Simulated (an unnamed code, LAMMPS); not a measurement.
# Glassy nearly rigid 84SiO2-11B2O3-2K2O-2Na2O (mol %) at 2300 K (145 atoms): cheaper and dearer calculations compared, part 3 of 5

One fixed geometry of glassy nearly rigid 84SiO2-11B2O3-2K2O-2Na2O (mol %) at 2300 K (145 atoms) is solved on a ladder of settings. A setting counts as converged where the r.m.s. difference of forces stays under 1 % of the r.m.s. force.

unnamed code; Kohn-Sham DFT, PBE, PAW (set soft_2), plane waves.

The cell: 38 Si, 10 B, 2 K, 2 Na and 93 O. The starting topology of bonds comes from the classical model. Only the Γ point is sampled in the main run, in a cell whose shortest periodic width is 13 Å.

So far. Step 6 (Accuracy high): Forces differ from the reference by 0.013 meV/Å r.m.s., 6.0e-4 % of their size, well within a tolerance of 1 %. Step 7 (Cutoff 500 eV): Forces differ from the reference by 0.86 meV/Å r.m.s., 0.040 % of their size, well within a tolerance of 1 %; the energy by -3.6 meV/atom and the pressure by +0.021 GPa.

**8. Charge -1 (smearing 0.025 eV, spin polarised)**

One electron is added with the atoms held, which probes the frontier levels; spin is allowed. Besides, the occupations change to fermi-dirac smearing of 0.025 eV.

Contents of input.yaml:

```yaml
crystal:
  lattice:
    - [12.68906, 0.0, 0.0]
    - [0.0, 12.68906, 0.0]
    - [0.0, 0.0, 12.68906]
  atoms:
    [... the 145 atom lines of step 3 ...]
total_charge: -1
kpoints:
  mp_grid: { grid: [1, 1, 1] }
hamiltonian:
  xc: pbe
scf:
  occupations: { method: fermi_dirac, width: 0.025 }
  lower_state_search: "off"
output:
  forces: true
  stress: true
  populations: intrinsic
  dos:
    method: { smearing: { sigma: 0.1 } }
    de: 0.1
    projected: { site_lists: { B: [B], K: [K], Na: [Na], O: [O], Si: [Si] } }
  eigenvalues: true
  write_density: true
  write_potential: true
  volumetric_format: npy
magnetization:
  spin_polarized: true
```

The run is started by

```console
$ dft run input.yaml --threads 4 --pin off --max-ram 8192MiB --backend cpu --events-out ev --progress --plain --runs-dir out
```

Numbers of over 12 decimals in the logs are rounded to 6 here.

Output:

```text
[...]
Crystal: 145 atoms, lattice volume = 2043.094 Å³
Basis set: ecut = 420 eV, 39847 PW (Γ), exchange–correlation on 180×180×180 points (8 copies of the dense FFT grid, shifted against one another)
Bands: 534, of which v1, the nominal top of the filled ones, is band 389 counted from 1 (388 counted from 0)
Symmetry: 1 space group operations
[...]
k-points: 1
[...]
SCF iter   1: F=—  HF=-84711.789003 eV  |F-HF|=—  |Δ(HF+E_count)|=         —  Δρ=5.47e-2 (↑5.47e-2 ↓5.47e-2)  dr2=2.58e2  dr2_m=0.00e0  M=0.000 μB ∫|m|=0.000 μB  β_m=0.30  ethr=3.10e-3  ⟨swp⟩=7.0  Hψ=2602  notcnv=0  defer=51
[...]
spin=Collinear: Resta preconditioning applied to the charge; magnetization (m = ρ↑ − ρ↓) channel mixes plain (no charge-response kernel on spin).
SCF iter   2: F=—  HF=-84652.084473 eV  |F-HF|=—  |Δ(HF+E_count)|=    5.97e1  Δρ=2.63e-2 (↑2.63e-2 ↓2.63e-2)  dr2=6.66e1  dr2_m=0.00e0  M=0.000 μB ∫|m|=0.000 μB  β_m=0.42  ethr=3.10e-3  ⟨swp⟩=3.0  Hψ=1014  notcnv=0  defer=138
SCF iter   3: F=—  HF=-84635.874452 eV  |F-HF|=—  |Δ(HF+E_count)|=    1.62e1  Δρ=1.15e-2 (↑1.15e-2 ↓1.15e-2)  dr2=8.31e0  dr2_m=0.00e0  M=0.000 μB ∫|m|=0.000 μB  β_m=0.61  ethr=3.10e-3  ⟨swp⟩=4.0  Hψ=1416  notcnv=0  defer=138
[...]
SCF iter  18: F=-84634.764415 eV  HF=-84634.764415 eV  |F-HF|=6.23e-9  |Δ(HF+E_count)|=   3.13e-8  Δρ=4.93e-7 (↑4.93e-7 ↓4.39e-7)  dr2=1.15e-8  dr2_m=1.36e-9  M=0.777 μB ∫|m|=0.837 μB  β_m=0.75  ethr=2.48e-12  ⟨swp⟩=6.0  Hψ=5987  notcnv=0
SCF iter  19: F=-84634.764415 eV  HF=-84634.764415 eV  |F-HF|=1.46e-10  |Δ(HF+E_count)|=   1.64e-9  Δρ=1.92e-7 (↑1.92e-7 ↓1.80e-7)  dr2=1.50e-9  dr2_m=3.50e-10  M=0.777 μB ∫|m|=0.837 μB  ethr=1.48e-12  ⟨swp⟩=6.0  Hψ=5631  notcnv=0
SCF 1 converged in 19 iterations: F = -84634.764415 eV  dr2 = 1.50e-9
[...]
SCF converged after 19 iterations
Magnetization: 0.7772 μB (388.8886 up, 388.1114 down)
Absolute magnetization: 0.8370 μB (∫|ρ↑−ρ↓|, with the PAW one-centre terms)
[...]
Per-site moments (μB) at R_I (Å): [(0.000264516, 0.639225), (0.000120426, 0.656828), (0.000208254, 0.633214), (8.398656474885954e-5, 0.638046), (0.000299002, 0.633512), [...]
Free energy (F): -84634.764415 eV
[...]
Internal energy: -84634.746941 eV  (E = F + TS)
E sigma→0 (E₀):  -84634.755678 eV
Entropy (-TS):   -0.017474 eV (-0.121 meV/atom)
Fermi energy:    5.167821 eV
[...]
Σ components = -84634.764415   (vs F -84634.764415, Δ=0.00e0)
--- Forces (eV/Å), atoms counted from 1 ---
  atom   1  Si    -4.33249452    -4.73148719     2.17019402
  atom   2  Si    -0.95848499     1.17317507    -0.63408231
  atom   3  Si     0.66103484    -3.12240342     6.08028712
  atom   4  Si     5.06993729     0.34544872     0.49104723
[...]
atom 145  O      2.36307173    -0.99875843     0.46420384
  max |Σ_I F_I| component: 4.88e-5 eV/Å
--- Stress (GPa, compression-positive) ---
       -6.142695       1.911377       0.778507
        1.911372      -5.633659      -0.388979
        0.778502      -0.388977      -7.998921
  P = ⅓ Tr σ = -6.5918 GPa (-65.918 kbar)
--- Band table (eV) ---
[...]
--- intrinsic populations: 145 sites ---
  site symbol       q [e]    m [muB]
     0     Si      2.2511     0.0014
     1     Si      2.3544     0.0011
     2     Si      2.2393     0.0027
[...]
144      O      6.8739     0.0008
  spilling = 0.000000 (of n_electrons = 777.000000)
```

Run time: 3.2 min. Hardware: 4 threads of Arm Neoverse V1, shared host; peak memory 5.3 GiB; 13 min of CPU time.

The program notes that spin was on with no starting moments.

Keys that differ from the reference: magnetization.spin_polarized = true, scf.lower_state_search = "off", scf.occupations.width = 0.025 and total_charge = -1.

Forces differ from the reference by 162 meV/Å r.m.s., 7.6 % of their size. It took 2.8 times the reference's time (shared host, so rough). The charged cell sits on a uniform background, and 2 levels, counted over both spins, are partly filled, with a moment of 0.78 μB; smearing, self-interaction or a start without moments can each leave the charge so.

Read from the output:

```
free energy                             : -84634.7644 eV
free energy per atom                    : -583.6880 eV/atom
SCF cycles                              : 19
pressure                                : -6.592 GPa
r.m.s. force component                  : 2.071 eV/Å
longest force                           : 9.559 eV/Å
Fermi energy                            : 5.168 eV
levels partly filled by over 2 per cent : 2
total moment                            : 0.7772 μB
absolute moment                         : 0.837 μB
```

Length of the force by element and coordination:

| element | coordination | atoms | mean length of the force (eV/Å) | spread | least | most |
| --- | --- | --- | --- | --- | --- | --- |
| B | all | 10 | 3.22 | 1.67 | 0.983 | 5.71 |
| K | all | 2 | 0.983 | 0.0873 | 0.896 | 1.07 |
| K | 7 | 1 | 1.07 | 0 | 1.07 | 1.07 |
| K | 8 | 1 | 0.896 | 0 | 0.896 | 0.896 |
| Na | all | 2 | 0.556 | 0.130 | 0.425 | 0.686 |
| Na | 2 | 1 | 0.425 | 0 | 0.425 | 0.425 |
| Na | 6 | 1 | 0.686 | 0 | 0.686 | 0.686 |
| O | all | 93 | 2.57 | 1.24 | 0.428 | 8.17 |
| O | 1 | 1 | 2.40 | 0 | 2.40 | 2.40 |
| O | 2 | 74 | 2.43 | 1.09 | 0.428 | 5.13 |
| O | 3 | 16 | 3.28 | 1.68 | 0.763 | 8.17 |
| O | 4 | 2 | 1.99 | 0.435 | 1.55 | 2.42 |
| Si | all | 38 | 4.51 | 2.30 | 0.724 | 9.56 |

Intrinsic-atomic-orbital charges by element and coordination:

| element | coordination | atoms | mean charge (e) | spread | least | most |
| --- | --- | --- | --- | --- | --- | --- |
| B | all | 10 | 0.628 | 0.0285 | 0.595 | 0.676 |
| K | all | 2 | 0.857 | 0.0126 | 0.844 | 0.869 |
| K | 7 | 1 | 0.844 | 0 | 0.844 | 0.844 |
| K | 8 | 1 | 0.869 | 0 | 0.869 | 0.869 |
| Na | all | 2 | 0.798 | 0.0094 | 0.789 | 0.808 |
| Na | 2 | 1 | 0.789 | 0 | 0.789 | 0.789 |
| Na | 6 | 1 | 0.808 | 0 | 0.808 | 0.808 |
| O | all | 93 | -0.805 | 0.111 | -0.993 | -0.457 |
| O | 1 | 1 | -0.902 | 0 | -0.902 | -0.902 |
| O | 2 | 74 | -0.805 | 0.113 | -0.993 | -0.457 |
| O | 3 | 16 | -0.812 | 0.104 | -0.921 | -0.641 |
| O | 4 | 2 | -0.707 | 0.043 | -0.750 | -0.664 |
| Si | all | 38 | 1.69 | 0.0495 | 1.54 | 1.77 |

Density of states as counts of states in windows of 1 eV (from the Fermi level), total and the larger projections:

| from (eV) | to (eV) | total up | total down | O p | Si p | Si s |
| --- | --- | --- | --- | --- | --- | --- |
| -10 | -9 | 20.1 | 20.1 | 29.2 | 5.5 | 1.8 |
| -9 | -8 | 24.6 | 24.6 | 36.6 | 8.5 | 0.6 |
| -8 | -7 | 21.4 | 21.4 | 33.9 | 4.7 | 0.4 |
| -7 | -6 | 35.7 | 35.7 | 60.6 | 4.8 | 0.5 |
| -6 | -5 | 43.6 | 43.6 | 78.4 | 3.7 | 0.4 |
| -5 | -4 | 45.6 | 45.8 | 85.0 | 2.5 | 0.4 |
| -4 | -3 | 33.4 | 33.5 | 63.3 | 1.3 | 0.2 |
| -3 | -2 | 13.8 | 13.8 | 26.0 | 0.6 | 0.1 |
| -2 | -1 | 5.0 | 5.0 | 9.4 | 0.4 | 0.0 |
| -1 | 0 | 0.7 | 0.3 | 0.4 | 0.1 | 0.2 |
| 0 | 1 | 2.3 | 2.5 | 0.7 | 0.8 | 1.8 |
| 1 | 2 | 8.1 | 8.3 | 2.7 | 4.0 | 4.5 |
| 2 | 3 | 12.3 | 12.0 | 3.9 | 6.8 | 5.0 |
| 3 | 4 | 20.4 | 20.4 | 6.1 | 13.2 | 5.8 |
| 4 | 5 | 23.8 | 23.8 | 6.4 | 18.3 | 4.3 |

Between -26 and -10 eV lie 275 more states.

The levels nearest the highest filled one (over half full), pooled over k-points and spins:

| level less the highest filled one (eV) | occupation |
| --- | --- |
| -1.59 | 1 |
| -1.53 | 1 |
| -1.53 | 1 |
| -1.06 | 1 |
| -1.06 | 1 |
| 0 | 0.889 |
| 0.104 | 0.111 |
| 0.603 | 0 |
| 0.755 | 0 |
| 0.941 | 0 |
| 0.991 | 0 |
| 1.19 | 0 |

Spin density in the ab plane at fractional z = 0.032, with atoms of Si and B and K and O within 0.2 Å of it.

Values in units of 1e-3 e/Å³, 13 rows by 16 columns, each cell a mean:
```
0.0 0.2 0.0 0.2 0.1 0.4 0.1 0.2 0.1 0.0 0.1 0.1 0.0 0.1 0.1 0.1
0.1 0.3 0.0 0.2 0.1 0.0 0.0 0.1 0.1 0.1 0.1 0.1 0.0 0.0 0.1 0.2
0.2 0.1 0.0 0.0 0.0 0.0 0.0 0.1 0.0 0.0 0.0 0.1 0.0 0.0 0.0 0.1
0.0 0.1 0.0 0.0 0.0 0.0 0.0 0.0 0.0 0.0 0.0 0.0 0.2 0.1 0.0 0.0
0.0 0.0 0.0 0.0 0.0 0.1 0.0 0.0 0.0 0.0 0.0 0.0 0.1 0.1 0.1 0.0
0.0 0.1 0.0 0.0 0.0 0.0 0.0 0.0 0.0 0.0 0.0 0.0 0.0 0.0 0.6 1.8
0.0 0.1 0.0 0.0 0.0 0.0 0.0 0.0 0.0 0.0 0.0 0.1 0.0 0.0 0.1 0.3
0.0 0.2 0.1 0.0 0.0 0.0 0.0 0.0 0.0 0.0 0.1 0.1 0.0 0.0 0.0 0.1
0.0 0.4 0.2 0.0 0.0 0.0 0.1 0.0 0.0 0.0 0.0 0.0 0.0 0.0 0.1 0.1
0.1 0.1 0.0 0.0 0.0 0.0 0.0 0.0 0.0 0.0 0.0 0.0 0.0 0.0 0.0 0.1
0.1 0.1 0.0 0.0 0.0 0.0 0.0 0.0 0.0 0.0 0.0 0.0 0.0 0.0 0.0 0.1
0.1 0.0 0.0 0.0 0.0 0.0 0.0 0.0 0.0 0.0 0.0 0.0 0.0 0.1 0.0 0.0
0.0 0.0 0.1 0.1 0.1 0.0 0.0 0.1 0.0 0.0 0.0 0.0 0.1 0.1 0.1 0.0
```
Columns run along a (12.7 Å), rows up along b (12.7 Å). Atoms in or near the plane, at fractional coordinates: Si at (0.48, 0.91), B at (0.68, 0.46), B at (0.74, 0.72), K at (0.11, 0.37), O at (0.10, 0.91), O at (0.94, 0.54), O at (0.35, 0.92).

Valence density in the ab plane at fractional z = 0.032, with atoms of Si and B and K and O within 0.2 Å of it. It is the smooth field of the valence electrons, not physical close to the nuclei.

Values in e/Å³, 13 rows by 16 columns, each cell a mean:
```
0.2 2.3 1.3 0.3 0.6 3.6 1.5 0.2 0.3 0.1 0.0 0.0 0.0 0.0 0.1 0.1
0.4 2.9 1.3 0.2 0.3 2.1 1.0 0.2 0.2 0.1 0.1 0.2 0.2 0.0 0.1 0.1
0.6 0.2 0.1 0.0 0.0 0.0 0.0 0.1 0.1 0.0 0.1 0.7 0.6 0.1 0.1 0.5
1.2 0.1 0.0 0.0 0.0 0.0 0.0 0.0 0.1 0.1 0.4 0.6 0.5 0.1 0.1 1.2
0.2 0.0 0.0 0.1 0.1 0.2 0.4 0.4 0.1 0.4 2.8 0.9 0.2 0.1 0.1 0.3
0.2 0.0 0.1 1.4 2.3 0.4 0.9 0.8 0.1 0.2 0.4 0.2 0.0 0.1 2.0 2.8
0.1 0.1 0.1 0.8 1.3 0.3 0.2 0.1 0.1 0.3 0.5 0.3 0.3 0.2 1.2 1.7
0.2 1.8 1.4 0.1 0.0 0.0 0.1 0.0 0.0 0.2 0.3 0.6 1.4 0.6 0.1 0.0
0.3 2.7 2.0 0.1 0.0 0.1 0.3 0.3 0.1 0.0 0.0 0.1 0.3 0.5 0.3 0.0
0.0 0.1 0.1 0.0 0.0 0.1 0.8 0.9 0.1 0.0 0.0 0.1 0.1 1.0 0.9 0.1
0.0 0.0 0.0 0.0 0.0 0.0 0.1 0.1 0.0 0.0 0.0 0.1 0.1 0.2 0.2 0.1
0.0 0.0 0.0 0.1 0.1 0.0 0.0 0.0 0.0 0.0 0.0 0.0 0.0 0.2 1.1 0.5
0.0 0.1 0.1 0.2 0.2 0.1 0.1 0.1 0.2 0.1 0.0 0.0 0.0 0.1 0.7 0.4
```
Columns run along a (12.7 Å), rows up along b (12.7 Å). Atoms in or near the plane, at fractional coordinates: Si at (0.48, 0.91), B at (0.68, 0.46), B at (0.74, 0.72), K at (0.11, 0.37), O at (0.10, 0.91), O at (0.94, 0.54), O at (0.35, 0.92).

**9. K-mesh 2×2×2**

Large cells are often run on few k-points; this run checks whether the reference had enough.

input.yaml, the sections that differ from step 8:

```yaml
kpoints:
  mp_grid: { grid: [2, 2, 2] }
scf:
  occupations: { method: fermi_dirac, width: 0.05 }
output:
  forces: true
  stress: true
  populations: true
  dos:
    method: { smearing: { sigma: 0.15 } }
    de: 0.1
    projected: { site_lists: { B: [B], K: [K], Na: [Na], O: [O], Si: [Si] } }
  eigenvalues: true
# crystal, hamiltonian: as in step 8
# total_charge: removed
# magnetization: removed
```

Output:

```text
[...]
Crystal: 145 atoms, lattice volume = 2043.094 Å³
Basis set: ecut = 420 eV, 39847 PW (Γ), exchange–correlation on 180×180×180 points (8 copies of the dense FFT grid, shifted against one another)
Bands: 533, of which v1, the nominal top of the filled ones, is band 388 counted from 1 (387 counted from 0)
Symmetry: 1 space group operations
[...]
k-points: 8
[...]
SCF iter   1: F=—  HF=-84640.039649 eV  |F-HF|=—  |Δ(HF+E_count)|=         —  Δρ=4.44e-3  dr2=8.33e-1  ethr=1.77e-3  ⟨swp⟩=7.1  Hψ=18683  notcnv=0  defer=978
[...]
SCF iter  10: F=—  HF=-84639.819368 eV  |F-HF|=—  |Δ(HF+E_count)|=   3.89e-7  Δρ=2.62e-6  dr2=1.59e-7  ethr=1.98e-10  ⟨swp⟩=2.4  Hψ=5565  notcnv=0  defer=1072
SCF iter  11: F=-84639.819369 eV  HF=-84639.819369 eV  |F-HF|=3.49e-8  |Δ(HF+E_count)|=   1.54e-7  Δρ=2.05e-6  dr2=7.59e-8  ethr=1.29e-11  ⟨swp⟩=62.4  Hψ=32700  notcnv=0
SCF 1 converged in 11 iterations: F = -84639.819369 eV  dr2 = 7.59e-8
[...]
SCF converged after 11 iterations
Free energy (F): -84639.819369 eV
[...]
Internal energy: -84639.818861 eV  (E = F + TS)
E sigma→0 (E₀):  -84639.819115 eV
Entropy (-TS):   -0.000508 eV (-0.004 meV/atom)
Fermi energy:    4.498914 eV
[...]
Σ components = -84639.819369   (vs F -84639.819369, Δ=0.00e0)
--- Forces (eV/Å), atoms counted from 1 ---
  atom   1  Si    -4.27681958    -4.68197959     2.30923523
  atom   2  Si    -1.06160414     1.19296297    -0.81417571
  atom   3  Si     0.51821465    -3.25128466     6.24547630
  atom   4  Si     5.08026641     0.28582413     0.40440345
[...]
atom 145  O      2.38905265    -1.03822818     0.53344322
  max |Σ_I F_I| component: 9.02e-5 eV/Å
--- Stress (GPa, compression-positive) ---
       -6.480628       1.895616       0.815427
        1.895611      -5.965926      -0.267491
        0.815421      -0.267489      -8.446451
  P = ⅓ Tr σ = -6.9643 GPa (-69.643 kbar)
--- Band table (eV; the first three rows and the last of 8) ---
[...]
--- Löwdin populations: 145 sites ---
  site symbol       q [e]
     0     Si      2.2282
     1     Si      2.3324
     2     Si      2.2176
[...]
144      O      6.7778
  spilling = 0.012172 (of n_electrons = 776.000000)
```

It took 14 min on 4 threads; peak memory 7.2 GiB.

The program notes that it cut back its work space to fit the memory limit.

Forces differ from the reference by 1.9 meV/Å r.m.s., 0.088 % of their size, well within a tolerance of 1 %; the energy by -0.36 meV/atom and the gap by +0.0078 eV. It took 14 min and 11 cycles; the reference's time can't be set against it, since the two runs asked for unlike analyses.

**10. Functional RPBE**

This functional strengthens the gradient correction of exchange, which tends to weaken binding against PBE.

This step: Kohn-Sham DFT, RPBE, PAW (set soft_2), plane waves (unnamed code).

input.yaml, as its differences from that of step 9:

```diff
@@ -8,5 +8,5 @@
 kpoints:
-  mp_grid: { grid: [2, 2, 2] }
+  mp_grid: { grid: [1, 1, 1] }
 hamiltonian:
-  xc: pbe
+  xc: rpbe
 scf:
```

Output:

```text
[...]
Crystal: 145 atoms, lattice volume = 2043.094 Å³
Basis set: ecut = 420 eV, 39847 PW (Γ), exchange–correlation on 180×180×180 points (8 copies of the dense FFT grid, shifted against one another)
Bands: 533, of which v1, the nominal top of the filled ones, is band 388 counted from 1 (387 counted from 0)
Symmetry: 1 space group operations
[...]
k-points: 1
[...]
SCF iter   1: F=—  HF=-84947.090209 eV  |F-HF|=—  |Δ(HF+E_count)|=         —  Δρ=5.60e-3  dr2=1.10e0  ethr=1.77e-3  ⟨swp⟩=7.0  Hψ=2637  notcnv=0  defer=92
[...]
SCF iter  10: F=—  HF=-84946.807684 eV  |F-HF|=—  |Δ(HF+E_count)|=   4.21e-7  Δρ=2.78e-6  dr2=1.59e-7  ethr=1.59e-10  ⟨swp⟩=3.0  Hψ=797  notcnv=0  defer=134
SCF iter  11: F=-84946.807684 eV  HF=-84946.807684 eV  |F-HF|=2.87e-8  |Δ(HF+E_count)|=   8.77e-8  Δρ=1.85e-6  dr2=6.38e-8  ethr=1.29e-11  ⟨swp⟩=19.0  Hψ=3284  notcnv=0
SCF 1 converged in 11 iterations: F = -84946.807684 eV  dr2 = 6.38e-8
[...]
SCF converged after 11 iterations
Free energy (F): -84946.807684 eV
[...]
Internal energy: -84946.807017 eV  (E = F + TS)
E sigma→0 (E₀):  -84946.807350 eV
Entropy (-TS):   -0.000667 eV (-0.005 meV/atom)
Fermi energy:    4.687652 eV
[...]
Σ components = -84946.807684   (vs F -84946.807684, Δ=0.00e0)
--- Forces (eV/Å), atoms counted from 1 ---
  atom   1  Si    -4.31642526    -4.74087459     2.34168281
  atom   2  Si    -1.09731789     1.20753389    -0.81466142
  atom   3  Si     0.55056163    -3.27217288     6.30340201
  atom   4  Si     5.16976597     0.30806192     0.43285292
[...]
atom 145  O      2.40291670    -1.15101984     0.59886826
  max |Σ_I F_I| component: 8.61e-5 eV/Å
--- Stress (GPa, compression-positive) ---
       -3.686565       1.882198       0.840660
        1.882191      -3.279453      -0.279079
        0.840654      -0.279077      -5.694354
  P = ⅓ Tr σ = -4.2201 GPa (-42.201 kbar)
--- Band table (eV) ---
[...]
--- Löwdin populations: 145 sites ---
  site symbol       q [e]
     0     Si      2.2088
     1     Si      2.3144
     2     Si      2.1994
[...]
144      O      6.7879
  spilling = 0.012156 (of n_electrons = 776.000000)
```

Wall time 65 s (4 threads); peak memory 3.1 GiB.

Forces differ from the reference by 68 meV/Å r.m.s., 3.2 % of their size; the pressure by +2.8 GPa and the gap by +0.044 eV.

**11. Dispersion D4**

Semilocal functionals miss long-range dispersion, so a term for it is added. Such a term doesn't depend on the density, so the levels stay.

This step: Kohn-Sham DFT, PBE+D4, PAW (set soft_2), plane waves (unnamed code).

input.yaml, as its differences from that of step 10:

```diff
@@ -10,3 +10,4 @@
 hamiltonian:
-  xc: rpbe
+  xc: pbe
+  dispersion: d4
 scf:
```

Output:

```text
[...]
Crystal: 145 atoms, lattice volume = 2043.094 Å³
Basis set: ecut = 420 eV, 39847 PW (Γ), exchange–correlation on 180×180×180 points (8 copies of the dense FFT grid, shifted against one another)
Bands: 533, of which v1, the nominal top of the filled ones, is band 388 counted from 1 (387 counted from 0)
Symmetry: 1 space group operations
[...]
k-points: 1
[...]
SCF iter   1: F=—  HF=-84660.851607 eV  |F-HF|=—  |Δ(HF+E_count)|=         —  Δρ=4.47e-3  dr2=8.38e-1  ethr=1.77e-3  ⟨swp⟩=7.0  Hψ=2642  notcnv=0  defer=92
[...]
SCF iter  10: F=—  HF=-84660.607770 eV  |F-HF|=—  |Δ(HF+E_count)|=   3.98e-7  Δρ=2.64e-6  dr2=1.56e-7  ethr=1.96e-10  ⟨swp⟩=2.0  Hψ=694  notcnv=0  defer=134
SCF iter  11: F=-84660.607770 eV  HF=-84660.607770 eV  |F-HF|=2.73e-8  |Δ(HF+E_count)|=   1.40e-7  Δρ=1.97e-6  dr2=7.09e-8  ethr=1.29e-11  ⟨swp⟩=18.0  Hψ=3277  notcnv=0
WARN: dispersion: an atom stands within reach of a switch of its C6 between two reference coordination numbers of its element: through that C6 alone, e_disp changes by 0.025 eV or more while the distances to its neighbours run over a stretch of 0.05 Å that contains this geometry (sites counted from 0 in the run's list of atoms or, [...]
SCF 1 converged in 11 iterations: F = -84660.607770 eV  dr2 = 7.09e-8
[...]
SCF converged after 11 iterations
Free energy (F): -84660.607770 eV
[...]
Internal energy: -84660.606784 eV  (E = F + TS)
E sigma→0 (E₀):  -84660.607277 eV
Entropy (-TS):   -0.000987 eV (-0.007 meV/atom)
Fermi energy:    4.471803 eV
[...]
Σ components = -84660.607770   (vs F -84660.607770, Δ=0.00e0)
--- Forces (eV/Å), atoms counted from 1 ---
  atom   1  Si    -4.29851507    -4.71551542     2.32177281
  atom   2  Si    -0.98184484     1.16550807    -0.82320749
  atom   3  Si     0.59862184    -3.18304488     6.25235911
  atom   4  Si     5.05169952     0.43525347     0.53159852
[...]
atom 145  O      2.38564592    -1.05060961     0.53954942
  max |Σ_I F_I| component: 8.36e-5 eV/Å
--- Stress (GPa, compression-positive) ---
       -7.567899       1.885169       0.770908
        1.885163      -7.077408      -0.250329
        0.770903      -0.250327      -9.647317
  P = ⅓ Tr σ = -8.0975 GPa (-80.975 kbar)
--- Band table (eV) ---
[...]
--- Löwdin populations: 145 sites ---
  site symbol       q [e]
     0     Si      2.2281
     1     Si      2.3324
     2     Si      2.2175
[...]
144      O      6.7780
  spilling = 0.012172 (of n_electrons = 776.000000)
```

The job ended after 65 s (4 threads; peak memory 3.1 GiB; 4.1 min of CPU time).

The program notes that the dispersion model switches parameters near this geometry.

Forces differ from the reference by 48 meV/Å r.m.s., 2.2 % of their size; the pressure by -1.1 GPa. The program warns that the dispersion model switches parameters near this geometry, so part of the change in forces and pressure may be an artefact.

(Continued in part 4 of 5.)

[Logs are printed without paths, hosts, clocks, repeated set-up lines and the standing remarks that a program may print on its own settings, such as how far it seeks lower states.]

[Hosts, paths, dates, database ids (printed as entryN), source tags and the programs' standing remarks are cut or masked in the printed files.]
